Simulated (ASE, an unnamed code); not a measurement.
# Random rock-salt alloy of MnO and NiO (512 atoms): cost and accuracy of settings, part 3 of 3

One fixed geometry of random rock-salt alloy of MnO and NiO (512 atoms) is solved on a ladder of settings. A setting counts as converged where the r.m.s. difference of forces stays under 1 % of the r.m.s. force.

unnamed code; Kohn-Sham DFT, PBE, PAW (set soft_2), plane waves.

The cell: 96 Ni, 256 O and 160 Mn. The host structure and its lattice constant were typed by rule, without a check against the phase diagram. Without a Hubbard term or exact exchange, open shells on Mn and Ni are likely too delocalised. Only the Γ point is sampled, in a cell whose shortest periodic width is 17 Å.

So far. Step 5 (Accuracy low): Forces differ from the reference by 0 meV/Å r.m.s., 0 % of their size. The change had no effect here: energy, forces and cycles are those of the reference. Step 6 (Functional BLYP): Forces differ from the reference by 51 meV/Å r.m.s., 20 % of their size; the pressure by +6.0 GPa. The magnetic state differs (moment -61.4 against -63.2 μB), so this needn't be the setting's effect alone.

## Step 8: What the reference run shows (continued)

Density of states as counts of states in windows of 1 eV (from the Fermi level), total and some projections:

```
from (eV)  to (eV)  total up  total down   Mn d   Ni d
      -14       -9       0.0         0.0    0.0    0.0
       -9       -8       2.5         3.6    0.9    0.2
       -8       -7      91.2       100.8   24.0    7.2
       -7       -6     171.8       173.9   40.1   16.2
       -6       -5     300.9       303.9  105.4   70.7
       -5       -4     185.9       170.9   42.8   40.1
       -4       -3      29.4        31.6   22.4   10.5
       -3       -2     282.2       309.2  279.6  239.8
       -2       -1     331.0       347.9  201.8  375.1
       -1        0     123.0       139.3  128.9   53.8
        0        1     108.0       108.1   41.6  126.1
        1        2     171.5       150.1  277.4    8.0
        2        3     204.6       174.1  307.2    2.4
        3        4      72.6        61.7   88.2    0.9
        4        5      46.7        52.6    7.8    0.8
```

The curve was stored every 0.10 eV, coarse against its broadening of 0.08 eV, so these counts are rough.

Between -26 and -14 eV lie 512 more states.

The stored curve holds about 3611 of the 5664 electrons; the rest, give or take the few that broadening carries across the Fermi level, lie in deeper levels below its range.

Not all projections were asked for or kept, so they needn't add up to the total.

The levels nearest the highest filled one (over half full), pooled over k-points and spins:

```
level less the highest filled one (eV)  occupation
                               -0.0256       0.783
                               -0.0191       0.725
                               -0.0111       0.645
                               -0.0079       0.611
                                -0.005       0.579
                                     0       0.523
                                0.0027       0.493
                                0.0099       0.412
                                0.0182       0.324
                                0.0197       0.309
                                0.0246       0.261
                                0.0267       0.243
```

Mean Löwdin charges: Mn +1.18, Ni +0.98, O -0.99 e (they miss 0.51 % of the electrons, so they add up to more than the cell's charge). The cell holds a total moment of -63.2 μB, from site moments of up to 4.0 μB that point both ways; no search proves this magnetic order the lowest.

## Step 9: Structure statistics

These statistics describe the geometry on which the runs were made.

Density 5.86 g/cm³, 10.25 Å³ an atom.

Pair distribution functions g(r), in bins of 0.2 Å:

```
r (Å)  total   O-O   O-Mn   O-Ni  Mn-Mn  Mn-Ni  Ni-Ni
 2.00   0.02  0.00   0.04   0.04   0.00   0.00   0.00
 2.20   5.16  0.00  10.36  10.33   0.00   0.00   0.00
 2.40   0.00  0.00   0.00   0.00   0.00   0.00   0.00
 2.60   0.00  0.00   0.00   0.00   0.00   0.00   0.00
 2.80   0.00  0.00   0.00   0.00   0.00   0.00   0.00
 3.00   4.41  8.84   0.00   0.00   8.84   8.75   8.85
 3.20   0.78  1.53   0.00   0.00   1.58   1.50   1.72
 3.40   0.00  0.00   0.00   0.00   0.00   0.00   0.00
 3.60   0.02  0.00   0.05   0.03   0.00   0.00   0.00
 3.80   2.28  0.00   4.56   4.58   0.00   0.00   0.00
 4.00   0.00  0.00   0.00   0.00   0.00   0.00   0.00
 4.20   0.07  0.15   0.00   0.00   0.18   0.12   0.07
 4.40   1.23  2.44   0.00   0.00   2.40   2.50   2.46
 4.60   0.00  0.00   0.00   0.00   0.00   0.00   0.00
 4.80   3.92  0.00   7.84   7.80   0.00   0.00   0.00
 5.00   0.23  0.00   0.44   0.52   0.00   0.00   0.00
 5.20   0.79  1.56   0.00   0.00   1.56   1.58   1.61
 5.40   2.67  5.36   0.00   0.00   5.27   5.45   5.15
 5.60   0.00  0.00   0.00   0.00   0.00   0.00   0.00
 5.80   0.00  0.00   0.00   0.00   0.00   0.00   0.00
 6.00   0.07  0.16   0.00   0.00   0.12   0.14   0.15
 6.20   1.22  2.44   0.00   0.00   2.44   2.52   2.34
 6.40   0.79  0.00   1.63   1.47   0.00   0.00   0.00
 6.60   2.09  0.00   4.14   4.29   0.00   0.00   0.00
 6.80   1.80  3.61   0.00   0.00   3.56   3.70   3.36
 7.00   0.27  0.54   0.00   0.00   0.53   0.56   0.59
 7.20   1.88  0.00   3.77   3.77   0.00   0.00   0.00
 7.40   0.10  0.19   0.00   0.00   0.22   0.19   0.28
```

Bonds by pair of elements; cutoffs follow the first minimum of g(r), held within bounds set by covalent radii, and pairs that aren't listed don't count as bonded:

```
pair A-B  cutoff (Å)  bonds  mean length (Å)  spread (Å)  shortest (Å)  B about A  A about B
    O-Mn        2.62    960             2.17       0.027          2.09       3.75          6
    O-Ni        2.62    576             2.17       0.028          2.09       2.25          6
```

How many atoms have how many bonded neighbours:

```
element  mean    6
     Mn     6  160
     Ni     6   96
      O     6  256
```

First main peaks of g(r), for some of the pairs, lie near 3.07 Å (O-O), 2.17 Å (O-Mn), 2.17 Å (O-Ni), 3.07 Å (Mn-Mn), 3.07 Å (Mn-Ni) and 3.07 Å (Ni-Ni). With the cutoffs above, all Mn atoms have 6, all Ni atoms have 6 and all O atoms have 6 bonded neighbours.

Local excerpt of 8 atoms (numbers count through the whole input) about Mn223, which bears the longest force; x, y, z are measured from there.

```
 atom      x      y      z  distance (Å)  bonds  Löwdin charge (e)  moment (μB)     Fx     Fy  Fz (eV/Å)
Mn223   0.00   0.00   0.00          0.00      6               1.16         3.95  -0.02   1.28       0.08
 O352   2.15   0.03  -0.02          2.15      6              -1.00         0.10   0.03   0.17       0.16
 O220   0.01   0.03   2.16          2.16      6              -1.00        -0.07  -0.16  -0.15      -0.07
 O218  -0.01  -2.17   0.02          2.17      6              -1.02         0.23  -0.19   0.18      -0.10
 O224  -2.18   0.03   0.00          2.18      6              -0.99        -0.09   0.10  -0.18       0.01
 O212  -0.05   0.02  -2.20          2.20      6              -1.01         0.16   0.18  -0.12       0.21
 O250  -0.02   2.23  -0.02          2.23      6              -0.97         0.07   0.12  -0.34       0.15
Mn221  -0.02  -2.12   2.14          3.02      6               1.17         3.91   0.24  -0.05       0.79
```

The column of bonds counts only the pairs O-Mn within 2.62 Å, O-Ni within 2.62 Å; other neighbours, such as metal atoms beside each other in a compound, aren't counted, and periodic images can show an atom twice.

## Step 10: Results

* free energy per atom: -2596.8086 eV/atom
* density: 5.86 g/cm³
* pressure: 0.4581 GPa
* r.m.s. force component: 0.2565 eV/Å
* wall time of the 5 DFT runs: 11 min

No finished run tests a higher cutoff or a denser k-mesh on its own, so convergence there is open, and in a cell without a clear gap sampling can be the largest error. Cutoff 350 eV (9.6 %) changed the magnetic state too, but an energy error of 45 meV/atom shows a basis that is too small in any case. RPW86 exchange with PBE correlation+rVV10 (17 %) and functional BLYP (20 %) can't be judged, since the magnetic state or the way of reaching it differed too. Accuracy low had no effect here: forces stay within 0.002 meV/Å and the energy within 0.002 meV/atom.

30 levels are partly filled, by over 2 % (at Γ alone): no clear gap opens at this level. The cell holds a total moment of -63.2 μB, from site moments of up to 4.0 μB that point both ways; no search proves this magnetic order the lowest. With the cutoffs above, all Mn atoms have 6, all Ni atoms have 6 and all O atoms have 6 bonded neighbours.

Caveats: The geometry was built by rule, was displaced at random and isn't relaxed at this level: its force components are 0.26 eV/Å r.m.s. The run was spin polarised, started with 122 moments up and 134 down in a pattern of our own, ending at -63.2 μB in the cell; that starting order needn't be the real material's, and it bears on forces, charges and levels.

Wall times in the study that this comes from, which may hold more runs than are used here (unnamed code, Mn5Ni3O8, 512 atoms, k-mesh 1×1×1), all on 1 × NVIDIA GB200 with 32 threads of Arm Neoverse V2, shared host:

| run | level | cutoff | wall time |
| --- | --- | --- | --- |
| SCF and DOS | PBE, spin-polarised | 420 eV | 92 s |
| SCF and DOS | – | 420 eV | 93 s |
| SCF and DOS | PBE, spin-polarised | 350 eV | 72 s |
| SCF and DOS (altered settings) | PBE, spin-polarised | 420 eV | 89 s |
| SCF and DOS | BLYP, spin-polarised | 420 eV | 5.7 min |

[Logs are printed without paths, hosts, clocks, repeated set-up lines and the standing remarks that a program may print on its own settings, such as how far it seeks lower states.]

[Hosts, paths, dates, database ids (printed as entryN), source tags and the programs' standing remarks are cut or masked in the printed files.]
